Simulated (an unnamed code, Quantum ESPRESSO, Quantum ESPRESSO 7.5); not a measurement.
## Gate doping of 1T-NiO2, 1 layer

Aim: where the induced charge goes and how the bands change when 1T-NiO2, 1 layer is doped by a gate.

Calculated with Quantum ESPRESSO 7.5; plane-wave DFT, LDA, GBRV ultrasoft pseudopotentials (geometry by the unnamed code with PAW datasets; geometry under PBE).

### Step 1. The starting structure

The cell holds 3 atoms: 2 O and 1 Ni. Cell: a = 2.590 Å, b = 2.590 Å, c = 23.990 Å, α = 90.0°, β = 90.0°, γ = 120.0°. It derives from NiO2. Vacuum lies along c.

This sheet is a model structure: its symmetry is held, and its stability is not tested here.

This run has no spin polarisation, although Ni can carry a moment. A spin-polarised state was not tried and may lie lower.

### Step 2. Geometry from the unnamed code

A relaxation in the unnamed code fixes the structure of this slab for the runs on it.

Contents of input.yaml:

```yaml
crystal:
  lattice:
    - [2.589848, 0.0, 0.0]
    - [-1.294924, 2.2428741599, 0.0]
    - [0.0, 0.0, 23.9898192001]
  atoms:
    - { symbol: O, position: [0.6666666667, 0.3333333333, 0.4585278408] }
    - { symbol: Ni, position: [0.0, 0.0, 0.5] }
    - { symbol: O, position: [0.3333333333, 0.6666666667, 0.5414721592] }
kpoints:
  mp_grid: { grid: [12, 12, 1] }
hamiltonian:
  xc: pbe
scf:
  occupations: { method: fermi_dirac, width: 0.05 }
  convergence: { dr2_threshold: 1.0e-08 }
efield:
  axis: 3
  dipole_correction: true
  ramp_position: 0.97
  ramp_width: 0.04
relax:
  f_tol: 0.01
  cell: { fix: [c, alpha, beta] }
output:
  write_potential: true
  write_density: true
  volumetric_format: npy
```

Command:

```sh
$ dft run input.yaml --threads 4 --pin off --max-ram 8192MiB --backend cpu --events-out ev --progress --plain --runs-dir out
```

Numbers of over 12 decimals in the logs are rounded to 6 here.

The program printed:

```text
Warning: relax.cell: scf.convergence.dr2_threshold = 1e-8 eV is looser than the 3e-10 eV advised for a relaxation that steers and ends on the stress (1e-10 eV for each atom of the cell: 3). What an SCF threshold leaves in a stress goes as its square root, and in the free energy as the threshold itself, and one threshold admits the most on a small cell: [figures from the program's tests cut] Set scf.convergence.dr2_threshold to 3e-10 eV or tighter. The threshold is an SCF's pass mark: one that does not reach it within its budget of iterations ends unconverged, or closes short of it on a stop that the run arms, and scf.convergence.dr2_threshold's page says what that costs each kind of run
Engine: dft, aarch64-unknown-linux-gnu
Pseudopotentials: kind: paw
Pseudopotential: O, paw, valence charge 6, recommended cutoff 420 eV (normal), O.paw
Pseudopotential: Ni, paw, valence charge 18, recommended cutoff 420 eV (normal), Ni.paw
Functional definition: PBE
  parameter kappa = 0.804
  parameter beta = 0.066725
  exchange = pbe_x(kappa = kappa, mu = beta*pi^2/3)
  correlation = pbe_c(beta = beta)
Crystal: 3 atoms, lattice volume = 139.350 Å³
Basis set: ecut = 420 eV, 2787 PW (Γ), exchange–correlation on 36×36×324 points (8 copies of the dense FFT grid, shifted against one another)
Bands: 19, of which v1, the nominal top of the filled ones, is band 15 counted from 1 (14 counted from 0)
Symmetry: 6 space group operations
k-points: 19 of 144 (time reversal used)
Non-local potential: O, projectors of the file, l = 0: 2, l = 1: 2, l = 2: 1
Non-local potential: Ni, projectors of the file, l = 0: 3, l = 1: 2, l = 2: 3, l = 3: 1
PAW form: soft (Blöchl's): semilocal exchange-correlation on the pseudo side does not see the compensation charge
PAW one-centre angular grid: O, 110 points (default); XC on 64 Gauss nodes
PAW one-centre angular grid: Ni, 590 points (default); XC on 64 Gauss nodes
Initial density: superposition of atomic densities (neutral atoms: chi_scale 0, normalization atom), corrected by the library's trained network
Initial wavefunctions: pseudopotential atomic-orbital guess
Functional: x = pbe(κ = 0.804, μ = 0.219515), c = pbe(β = 0.066725)
SCF iter   1: F=—  HF=-6971.096453 eV  |F-HF|=—  |Δ(HF+E_count)|=         —  Δρ=6.37e-3  dr2=3.07e-2  ethr=1.77e-3  p=0.000 e·Å  D=2.50e-5 V/Å  ΔV_dip=-0.00 eV  dr2_dipole=2.88e-8  V_vac-E_F(+/−)=7.61/7.61 eV  ⟨swp⟩=8.2  Hψ=2212  notcnv=0
efield: sawtooth ramp at fractional position 0.9700 (set: `efield.ramp_position`, or a place that a band, a saddle search or an elastic batch's reference lends), width 0.0400; the density the first Hamiltonian is built on has a dipole p = 0.000 e·Å; the dipole correction subtracts the counter field D = 2.50e-5 V/Å, which shifts the + side's vacuum level by -0.00 eV against the − side's; the planar-averaged density in the ramp window peaks in size at 2.5e-5 e/Å³
preconditioner: auto → none  [insulator: Δε(μ)=1.811 eV  Ē_g=12.914 eV  σ=0.050 eV  W_gap=1.00  n_scr=16 (ndim 8)  ℏωp=14.8 eV  f_vac=0.799  D(μ)=0.00/eV (n_scr^D=0)  ε∞_Penn≈2.3]
SCF iter   2: F=—  HF=-6971.120059 eV  |F-HF|=—  |Δ(HF+E_count)|=   2.36e-2  Δρ=1.48e-2  dr2=2.33e-1  ethr=1.02e-4  p=-0.000 e·Å  D=-1.12e-4 V/Å  ΔV_dip=0.00 eV  dr2_dipole=1.46e-6  V_vac-E_F(+/−)=7.72/7.72 eV  ⟨swp⟩=4.5  Hψ=1136  notcnv=0
SCF iter   3: F=—  HF=-6971.092023 eV  |F-HF|=—  |Δ(HF+E_count)|=   2.80e-2  Δρ=2.85e-3  dr2=6.42e-3  ethr=1.02e-4  p=0.000 e·Å  D=1.67e-4 V/Å  ΔV_dip=-0.00 eV  dr2_dipole=1.70e-6  V_vac-E_F(+/−)=7.44/7.44 eV  ⟨swp⟩=3.2  Hψ=807  notcnv=0
SCF iter   4: F=—  HF=-6971.091679 eV  |F-HF|=—  |Δ(HF+E_count)|=   3.44e-4  Δρ=7.11e-4  dr2=1.33e-3  ethr=2.14e-5  p=-0.001 e·Å  D=-1.20e-3 V/Å  ΔV_dip=0.03 eV  dr2_dipole=1.19e-4  V_vac-E_F(+/−)=7.38/7.35 eV  ⟨swp⟩=2.4  Hψ=605  notcnv=0
SCF iter   5: F=—  HF=-6971.092154 eV  |F-HF|=—  |Δ(HF+E_count)|=   4.75e-4  Δρ=1.40e-3  dr2=7.09e-3  ethr=4.42e-6  p=0.002 e·Å  D=3.00e-3 V/Å  ΔV_dip=-0.07 eV  dr2_dipole=6.99e-4  V_vac-E_F(+/−)=7.33/7.40 eV  ⟨swp⟩=2.6  Hψ=637  notcnv=0  recentre
SCF iter   6: F=—  HF=-6971.091650 eV  |F-HF|=—  |Δ(HF+E_count)|=   5.04e-4  Δρ=9.81e-5  dr2=6.56e-6  ethr=4.42e-6  p=-0.000 e·Å  D=-2.50e-5 V/Å  ΔV_dip=0.00 eV  dr2_dipole=1.48e-7  V_vac-E_F(+/−)=7.35/7.35 eV  ⟨swp⟩=2.1  Hψ=513  notcnv=0
SCF iter   7: F=—  HF=-6971.091668 eV  |F-HF|=—  |Δ(HF+E_count)|=   1.77e-5  Δρ=5.73e-5  dr2=3.20e-6  ethr=2.19e-8  p=0.000 e·Å  D=3.87e-5 V/Å  ΔV_dip=-0.00 eV  dr2_dipole=9.71e-9  V_vac-E_F(+/−)=7.35/7.35 eV  ⟨swp⟩=3.4  Hψ=869  notcnv=0
SCF iter   8: F=—  HF=-6971.091667 eV  |F-HF|=—  |Δ(HF+E_count)|=   4.84e-7  Δρ=1.53e-5  dr2=1.70e-7  ethr=1.07e-8  p=0.000 e·Å  D=2.08e-5 V/Å  ΔV_dip=-0.00 eV  dr2_dipole=1.87e-9  V_vac-E_F(+/−)=7.35/7.35 eV  ⟨swp⟩=1.1  Hψ=368  notcnv=0
SCF iter   9: F=—  HF=-6971.091667 eV  |F-HF|=—  |Δ(HF+E_count)|=   3.66e-8  Δρ=8.51e-6  dr2=6.31e-8  ethr=5.66e-10  p=0.000 e·Å  D=3.08e-5 V/Å  ΔV_dip=-0.00 eV  dr2_dipole=2.53e-10  V_vac-E_F(+/−)=7.35/7.35 eV  ⟨swp⟩=2.3  Hψ=656  notcnv=0
SCF iter  10: F=-6971.091667 eV  HF=-6971.091667 eV  |F-HF|=5.58e-9  |Δ(HF+E_count)|=   6.13e-9  Δρ=2.37e-6  dr2=4.91e-9  ethr=3.33e-11  p=0.000 e·Å  D=2.55e-5 V/Å  ΔV_dip=-0.00 eV  dr2_dipole=2.41e-12  V_vac-E_F(+/−)=7.35/7.35 eV  ⟨swp⟩=8.8  Hψ=2797  notcnv=0
SCF 1 converged in 10 iterations: F = -6971.091667 eV  dr2 = 4.91e-9
  greatest PAW one-centre occupation: 1.000 electrons in one spin orbital (limit 2), on the Ni atom at site 1 (counted from 0), in its partial waves of l = 0
relax step   1: F+E_penalty+E_count = -6971.09166710 eV  Δ(F+E_penalty+E_count) = +0.000e0 eV  max|allowed force component| = 1.347e0 eV/Å  Δτ_max = 0.0000 Å  P = +7.943 GPa  Ω = 139.350 Å³  fix = [c, alpha, beta]  reactions: c +3.079 GPa  (10 SCF iters, accepted)
Crystal: 3 atoms, lattice volume = 149.477 Å³
Basis set: ecut = 420 eV, 2967 PW (Γ), exchange–correlation on 36×36×324 points (8 copies of the dense FFT grid, shifted against one another)
Initial density: handed on by an earlier stage of this run
Initial wavefunctions: those handed on with the density
iter 1 solved again at ethr=4.18e-4 eV; its pass at ethr=3.10e-3 eV (dr2=1.25e-1 eV) is discarded
SCF iter   1: F=—  HF=-6971.530407 eV  |F-HF|=—  |Δ(HF+E_count)|=         —  Δρ=1.09e-2  dr2=1.26e-1  ethr=4.18e-4  p=0.000 e·Å  D=2.32e-5 V/Å  ΔV_dip=-0.00 eV  dr2_dipole=9.38e-12  V_vac-E_F(+/−)=7.31/7.31 eV  ⟨swp⟩=1.8  Hψ=2432  notcnv=0  defer=1
[...]
relax step   5: F+E_penalty+E_count = -6971.68208915 eV  Δ(F+E_penalty+E_count) = -3.633e-5 eV  max|allowed force component| = 5.884e-3 eV/Å  Δτ_max = 0.0019 Å  P = -0.102 GPa  Ω = 161.937 Å³  energy of the carried Pulay correction = -2.528e-2 eV  fix = [c, alpha, beta]  reactions: c -0.304 GPa  (8 SCF iters, accepted)
[...]
relax step   6: F+E_penalty+E_count = -6971.75326719 eV  Δ(F+E_penalty+E_count) = -7.118e-2 eV  max|allowed force component| = 1.805e-2 eV/Å  Δτ_max = 0.0000 Å  P = +0.551 GPa  Ω = 161.937 Å³  fix = [c, alpha, beta]  reactions: c +0.034 GPa  stress off target by 8.10e-1 GPa on what of the cell is left free  SCF on the basis re-selected at this cell (its energy is not comparable with the rows above)  (8 SCF iters)
[...]
relax step   7: F+E_penalty+E_count = -6971.75795967 eV  Δ(F+E_penalty+E_count) = -4.692e-3 eV  max|allowed force component| = 1.398e-3 eV/Å  Δτ_max = 0.0089 Å  P = +0.109 GPa  Ω = 164.531 Å³  energy of the carried Pulay correction = -2.969e-3 eV  fix = [c, alpha, beta]  reactions: c +0.005 GPa  (8 SCF iters, accepted)
[...]
relax step   8: F+E_penalty+E_count = -6971.75740521 eV  Δ(F+E_penalty+E_count) = +5.545e-4 eV  max|allowed force component| = 1.802e-3 eV/Å  Δτ_max = 0.0029 Å  P = +0.001 GPa  Ω = 165.265 Å³  energy of the carried Pulay correction = -3.882e-3 eV  fix = [c, alpha, beta]  reactions: c +0.013 GPa  (7 SCF iters, accepted)
iter 1 solved again at ethr=9.38e-7 eV; its pass at ethr=3.10e-3 eV (dr2=2.81e-4 eV) is discarded
SCF iter   1: F=—  HF=-6971.755518 eV  |F-HF|=—  |Δ(HF+E_count)|=         —  Δρ=2.90e-4  dr2=5.13e-6  ethr=9.38e-7  p=0.000 e·Å  D=1.60e-5 V/Å  ΔV_dip=-0.00 eV  dr2_dipole=2.62e-10  V_vac-E_F(+/−)=7.44/7.44 eV  ⟨swp⟩=3.7  Hψ=3214  notcnv=0
efield: sawtooth ramp at fractional position 0.9700 (set: `efield.ramp_position`, or a place that a band, a saddle search or an elastic batch's reference lends), width 0.0400; the density the first Hamiltonian is built on has a dipole p = 0.000 e·Å; the dipole correction subtracts the counter field D = 1.60e-5 V/Å, which shifts the + side's vacuum level by -0.00 eV against the − side's; the planar-averaged density in the ramp window peaks in size at 1.4e-5 e/Å³
preconditioner: auto → none  [insulator: Δε(μ)=1.302 eV  Ē_g=11.758 eV  σ=0.050 eV  W_gap=1.00  n_scr=14 (ndim 8)  ℏωp=13.5 eV  f_vac=0.806  D(μ)=0.00/eV (n_scr^D=0)  ε∞_Penn≈2.3]
SCF iter   2: F=—  HF=-6971.759216 eV  |F-HF|=—  |Δ(HF+E_count)|=   3.70e-3  Δρ=1.51e-4  dr2=4.98e-6  ethr=1.71e-8  p=0.000 e·Å  D=4.00e-6 V/Å  ΔV_dip=-0.00 eV  dr2_dipole=7.00e-9  V_vac-E_F(+/−)=7.44/7.44 eV  ⟨swp⟩=3.1  Hψ=812  notcnv=0
SCF iter   3: F=—  HF=-6971.760585 eV  |F-HF|=—  |Δ(HF+E_count)|=   1.37e-3  Δρ=2.07e-4  dr2=4.79e-5  ethr=1.66e-8  p=0.000 e·Å  D=6.27e-5 V/Å  ΔV_dip=-0.00 eV  dr2_dipole=2.07e-7  V_vac-E_F(+/−)=7.44/7.44 eV  ⟨swp⟩=3.2  Hψ=881  notcnv=0  recentre
SCF iter   4: F=—  HF=-6971.761280 eV  |F-HF|=—  |Δ(HF+E_count)|=   6.96e-4  Δρ=2.84e-5  dr2=9.35e-7  ethr=1.66e-8  p=-0.000 e·Å  D=-1.65e-5 V/Å  ΔV_dip=0.00 eV  dr2_dipole=7.41e-8  V_vac-E_F(+/−)=7.44/7.44 eV  ⟨swp⟩=3.1  Hψ=837  notcnv=0
SCF iter   5: F=—  HF=-6971.761366 eV  |F-HF|=—  |Δ(HF+E_count)|=   8.57e-5  Δρ=2.96e-5  dr2=2.49e-6  ethr=3.12e-9  p=0.000 e·Å  D=6.30e-5 V/Å  ΔV_dip=-0.00 eV  dr2_dipole=2.10e-7  V_vac-E_F(+/−)=7.44/7.44 eV  ⟨swp⟩=2.3  Hψ=494  notcnv=0  recentre
SCF iter   6: F=-6971.761445 eV  HF=-6971.761444 eV  |F-HF|=6.25e-7  |Δ(HF+E_count)|=   7.84e-5  Δρ=1.78e-6  dr2=4.35e-9  ethr=3.33e-11  p=0.000 e·Å  D=1.30e-5 V/Å  ΔV_dip=-0.00 eV  dr2_dipole=1.98e-13  V_vac-E_F(+/−)=7.44/7.44 eV  ⟨swp⟩=15.2  Hψ=3404  notcnv=0
SCF 9 converged in 6 iterations: F = -6971.761445 eV  dr2 = 4.35e-9
relax step   9: F+E_penalty+E_count = -6971.76144493 eV  Δ(F+E_penalty+E_count) = -4.040e-3 eV  max|allowed force component| = 2.043e-3 eV/Å  Δτ_max = 0.0000 Å  P = +0.008 GPa  Ω = 165.265 Å³  fix = [c, alpha, beta]  reactions: c +0.004 GPa  stress off target by 9.49e-3 GPa on what of the cell is left free  SCF on the basis re-selected at this cell (its energy is not comparable with the rows above)  (6 SCF iters)
basis re-selected at this cell: Δ(F+E_penalty+E_count) = -4.040e-3 eV, ΔP = +0.006 GPa vs the last step (what re-selecting the basis moved, of the pressure what is left beyond the Pulay correction that the steps carried, after the strain that the cell walked since its last selection, with what the two solves' SCF thresholds leave and, on support functions, any second-order correction that the steps lacked; it is no m [...]
WARN: The output density's exchange-correlation potential varies sharply where the density is thin. Do not read a vacuum level from v_tot or v_xc, or from such a field of the output density. On a cell that repeats whose density bears no net charge and no dipole along the vacuum's axis use v_es (v_loc + v_h of the components); under efield.dipole_correction with no amplitude use v_es + v_field, which holds any externa [...]
SCF converged after 6 iterations
Free energy (F): -6971.761445 eV
Harris-Foulkes:  -6971.761444 eV  (|F-HF|=6.25e-7)
Internal energy: -6971.761444 eV  (E = F + TS)
E sigma→0 (E₀):  -6971.761445 eV
Entropy (-TS):   -0.000001 eV (-0.000 meV/atom)
Fermi energy:    -4.556755 eV
Dipole field:    D = 0.000014 V/Å  (p = 0.000013 e·Å, saw-weighted, corrected)
Work function:   Φ+ = 7.4413 eV   Φ− = 7.4416 eV
Levels:          The Fermi level and band energies are counted from a zero that moves with the ramp; work functions are not
--- Per-component energies (eV) ---
  E_band       = -871.906944
  E_kinetic    = 622.828285
  E_local      = -42410.928669  (includes V_loc(G=0)·N_el)
  E_nonlocal   = 722.059216
  E_hartree    = 20532.593600
  E_xc         = -230.757928
  E_vxc        = -295.511293  (∫ρ·V_xc dr)
  E_paw        = -1934.152085  (= ΣΔE_a)
  E_vpaw       = -575.549611  (= ΣTr[D̂ρ^β])
  E_aug_tail   = 0.004855  (compensation charges beyond the density's cutoff)
  E_efield     = 0.000000  (sawtooth field / dipole correction)
  E_vefield    = -0.000099  (∫n·V_field dr)
  E_ewald      = 15726.591281
  E_smearing   = -0.000001  (= −TS)
  E_closure    = -0.000000  (closes the sum)
  Σ components = -6971.761445   (vs F -6971.761445, Δ=0.00e0)
--- Forces (eV/Å), atoms counted from 1 ---
  atom   1  O      0.00000000    -0.00000000    -0.00204283
  atom   2  Ni     0.00000000    -0.00000000     0.00000268
  atom   3  O     -0.00000000    -0.00000000     0.00204018
  max |Σ_I F_I| component: 2.84e-8 eV/Å
--- Stress (GPa, compression-positive) ---
        0.009491      -0.000000      -0.000000
       -0.000000       0.009491      -0.000000
       -0.000000       0.000000       0.003783
  P = ⅓ Tr σ = 0.0076 GPa (0.076 kbar)
--- Band table (eV; the first three rows and the last of 19) ---
  k-point 0: bands = [... 11 lower, -6.3996, -6.1193, -6.1193, -5.2953, -2.8198, -2.8198, 2.0439, 2.5445]
  k-point 1: bands = [... 11 lower, -6.2948, -6.2083, -5.9870, -5.2311, -3.0473, -2.8712, 2.2734, 2.7112]
  k-point 2: bands = [... 11 lower, -6.4289, -5.9038, -5.8301, -5.2373, -3.5658, -2.9759, 2.8927, 3.2016]
  k-point 18: bands = [... 11 lower, -7.7916, -6.8262, -5.8281, -5.8281, -3.5641, -3.5641, 9.1779, 9.1834]
--- Relaxed structure (7 steps of the walk, 7 accepted, 2 SCFs on fresh bases) ---
  F+E_penalty+E_count = -6971.76144493 eV   max|allowed force component| = 2.043e-3 eV/Å   (the final SCF, on the basis selected at the relaxed cell)
  cell:  # Å, volume = 165.2654 Å³
    - [2.820409, 0, 0]
    - [-1.410205, 2.442546, 0]
    - [0, 0, 23.9898192001]
  atoms:
    - { symbol: O, position: [0.666667, 0.333333, 0.460726] }
    - { symbol: Ni, position: [0, 0, 0.500000] }
    - { symbol: O, position: [0.333333, 0.666667, 0.539274] }
```

Elapsed: 13 s, on 4 threads of Arm Neoverse V2, shared host; peak memory 0.43 GiB.

Relaxation path:

| step | energy less that of the first step (eV) | largest force component (eV/Å) | pressure (GPa) | volume (Å³) |
| --- | --- | --- | --- | --- |
| 1 | 0.0000 | 1.3474 | 7.94 | 139.35 |
| 2 | -0.4258 | 0.7058 | 3.88 | 149.48 |
| 3 | -0.5879 | 0.1931 | 0.49 | 160.42 |
| 4 | -0.5904 | 0.0468 | -0.03 | 161.86 |
| 5 | -0.5904 | 0.0059 | -0.10 | 161.94 |
| 6* | -0.6616 | 0.0181 | 0.55 | 161.94 |
| 7 | -0.6663 | 0.0014 | 0.11 | 164.53 |
| 8 | -0.6657 | 0.0018 | 0.00 | 165.27 |
| 9* | -0.6698 | 0.0020 | 0.01 | 165.27 |

Relaxation steps marked * repeat the geometry before them on a plane-wave basis chosen anew for their cell, so energy and pressure can jump there.

```
cell as run  before  after  change
      a (Å)   2.590  2.820  +8.9 %
      b (Å)   2.590  2.820  +8.9 %
```

The atoms that moved most (Å, along periodic axes as changes of fractional coordinates times the final cell, across vacuum about the mean position):

```
atom     dx     dy      dz  length
  O1  0.000  0.000   0.053   0.053
  O3  0.000  0.000  -0.053   0.053
```

The relaxed structure:

```xyz
3
Lattice="2.8204 0.0000 0.0000 -1.4102 2.4425 0.0000 0.0000 0.0000 23.9898" Properties=species:S:1:pos:R:3
O     1.4102    0.8142   11.0527
Ni    0.0000    0.0000   11.9949
O     0.0000    1.6284   12.9371
```

Read from the output:

* free energy: -6971.7614 eV
* Fermi energy: -4.557 eV
* gap by band count: 1.302 eV
* symmetry operations: 6
* dipole along the normal: 1.25e-5 e·Å
* vacuum level at the upper face over a Fermi level inside the gap: 7.441 eV
* vacuum level at the lower face over a Fermi level inside the gap: 7.442 eV

(Continued in part 2 of 8.)

[Logs are printed without paths, hosts, clocks, repeated set-up lines and the standing remarks that a program may print on its own settings, such as how far it seeks lower states.]

[Hosts, paths, dates, database ids (printed as entryN), source tags and the programs' standing remarks are cut or masked in the printed files.]

[Maps of the electrostatic potential energy from the unnamed code leave out the sawtooth potential of an applied field or a dipole correction, so their vacuum need not be flat; planar profiles and work functions include it.]
